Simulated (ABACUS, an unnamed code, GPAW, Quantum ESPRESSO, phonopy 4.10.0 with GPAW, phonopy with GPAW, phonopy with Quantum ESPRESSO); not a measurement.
## SrZrTe3 (Pm-3m): zone-centre modes from displaced atoms: force constants by phonopy, GPAW LDA (own cell)

phonopy 4.10.0 with GPAW 26.7.0; DFT LDA, scalar-relativistic, plane waves, GPAW PAW setups.

The structure was built from a prototype and need not be the compound's stable phase.

It takes space group Pm-3m (No. 221, cubic). The conventional cell has a = 5.509 Å, b = 5.509 Å, c = 5.509 Å, α = 90.00°, β = 90.00°, γ = 90.00°. Sr has 12 Te at 3.90 Å nearest. Nearest to Zr lie 6 Te at 2.75 Å. Te has 2 Zr at 2.75 Å and 4 Sr at 3.90 Å nearest. Farther neighbours and most contacts between anions are not listed.

Worked out from the results:

```yaml
highest_optical_zone_centre_mode_no_lo_to_term: 219.0 cm⁻¹
lowest_optical_zone_centre_mode: -61.02 cm⁻¹
```

No LO-TO term; unit eigenvectors of the mass-weighted matrix. The modes at Γ (shares of kinetic energy by element, %) (negative means imaginary):

| mode | frequency (cm⁻¹) | symmetry | Sr % | Zr % | Te % |
| --- | --- | --- | --- | --- | --- |
| 1 | -61.0 | T1u | 84 | 2 | 15 |
| 2 | -61.0 | T1u | 84 | 2 | 15 |
| 3 | -61.0 | T1u | 84 | 2 | 15 |
| 4 | -43.6 | T2u | 0 | 0 | 100 |
| 5 | -43.6 | T2u | 0 | 0 | 100 |
| 6 | -43.6 | T2u | 0 | 0 | 100 |
| 7 | 0.0 | T1u | 16 | 16 | 68 |
| 8 | 0.0 | T1u | 16 | 16 | 68 |
| 9 | 0.0 | T1u | 16 | 16 | 68 |
| 10 | 26.6 | T1u | 1 | 43 | 57 |
| 11 | 26.6 | T1u | 1 | 43 | 57 |
| 12 | 26.6 | T1u | 1 | 43 | 57 |
| 13 | 219.0 | T1u | 0 | 39 | 61 |
| 14 | 219.0 | T1u | 0 | 39 | 61 |
| 15 | 219.0 | T1u | 0 | 39 | 61 |

The highest optical mode goes from 222 cm⁻¹ in the first level to 219 cm⁻¹, in a cell 0.6 % smaller.

**Question.** Which input gives these results?

The system, level and task follow from the heading and the kind of results. Meshes, cutoffs and thresholds can't be read from the results; these are the ones that the run used.

Contents of phonons.py:

```python
import numpy as np
import phonopy

ph = phonopy.load('phonopy_disp.yaml', produce_fc=False, is_nac=False)
f = np.load('forces.npy')
ph.forces = f - f.mean(axis=1, keepdims=True)
ph.produce_force_constants()
ph.symmetrize_force_constants()
ph.run_qpoints([[0, 0, 0]])
print('THz', np.round(ph.qpoints.frequencies[0], 3))
ph.set_irreps([0, 0, 0], degeneracy_tolerance=0.05)
ph.show_irreps()
```

Started as:

```bash
$ python phonons.py
```

Cost of the run (GPAW, forces on displaced supercells, LDA, SrZrTe3, 5 atoms, k-mesh 6×6×6, supercell 1×1×1): 3.2 min of wall time on 2 MPI ranks of Intel Xeon Platinum 8259CL at 2.50GHz (Skylake/Cascade Lake), shared host.

[Host names and launcher messages were left out of these logs when they were recorded.]

[Logs are printed without paths, hosts, clocks, repeated set-up lines and the standing remarks that a program may print on its own settings, such as how far it seeks lower states.]

[Hosts, paths, dates, database ids (printed as entryN), source tags and the programs' standing remarks are cut or masked in the printed files.]

[This study's Quantum ESPRESSO runs used version 7.5.]
